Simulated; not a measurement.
# Mg(0001): dipole of the cell against applied field, fitted and tested on a withheld row

System: Mg(0001), 5 Mg in the cell. Cell as run: a = 3.210, b = 3.210, c = 28.426 Å, angles 90.0, 90.0, 60.0°, 5 atoms. From the study “How Mg(0001) screens a field”.

Method: plane-wave DFT, PBE, built-in PAW; screening of a field by a metal slab. The program's warnings: xc potential rough in thin density. The atoms are held at bulk positions with the tabulated experimental lattice constant.

The table, with one value held back:

```
applied field (V/Å)  dipole of the cell (e·Å)
               -0.2                   -0.1409
               -0.1                   -0.0704
              -0.05                   -0.0352
                  0                    0.0000
               0.05                    0.0352
                0.1                    0.0704
                0.2                         ?
                0.4                    0.2821
```

What dipole of the cell should the row at applied field = 0.2 V/Å hold? Fit a suitable law to the other rows.

**Law.** In a weak field the induced dipole is proportional to the field, so the points should lie on a straight line whose intercept is the permanent dipole. In symbols, p = c0 + c1 F, with dipole of the cell in e·Å.

**Fit.** Least squares on 7 rows: the means are 0.0285714 for F and 0.0201714 for the value; the sums about the means are Sxx = 0.219286 and Sxy = 0.154586. So c1 = Sxy/Sxx = 0.704951 and c0 = 0.0201714 − c1 × 0.0285714 = 2.9967e-5.

```
applied field (V/Å)  computed       fit  computed − fit
               -0.2   -0.1409  -0.14096         0.00006
               -0.1   -0.0704  -0.07047         0.00007
              -0.05   -0.0352  -0.03522         0.00002
                  0    0.0000   0.00003        -0.00003
               0.05    0.0352   0.03528        -0.00008
                0.1    0.0704   0.07053        -0.00013
                0.4    0.2821   0.28201         0.00009
```

The slope, 0.705 e Å²/V, is the response of the cell; times 14.40 eV Å it is a polarisability volume α of 10.2 Å³. Over the cell's area of 8.924 Å², 4πα/A = 14.3 Å, which in a slab model is d (1 − 1/ε).

**Prediction.** At applied field = 0.2 V/Å the law predicts 0.14102 e·Å. The computed value is 0.1409 e·Å, 0.00012 below the prediction (0.1 % of it). The row lies between fitted rows, so this is an interpolation. The miss is 1.6 times the rms residual of the fit, 0.00007.

Wall times in the study that this comes from, which may hold more runs than are used here (SCF, PBE, Mg, 5 atoms, k-mesh 18×18×1, cutoff 420 eV): 8 runs, 5.1 to 5.6 s each, on 2 threads of AMD EPYC 9R45 (Zen 5), shared host.

[Logs are printed without paths, hosts, clocks, repeated set-up lines and the standing remarks that a program may print on its own settings, such as how far it seeks lower states.]

[Hosts, paths, dates, database ids (printed as entryN), source tags and the programs' standing remarks are cut or masked in the printed files.]

[Maps of the electrostatic potential energy from the program leave out the sawtooth potential of an applied field or a dipole correction, so their vacuum need not be flat; planar profiles and work functions include it.]
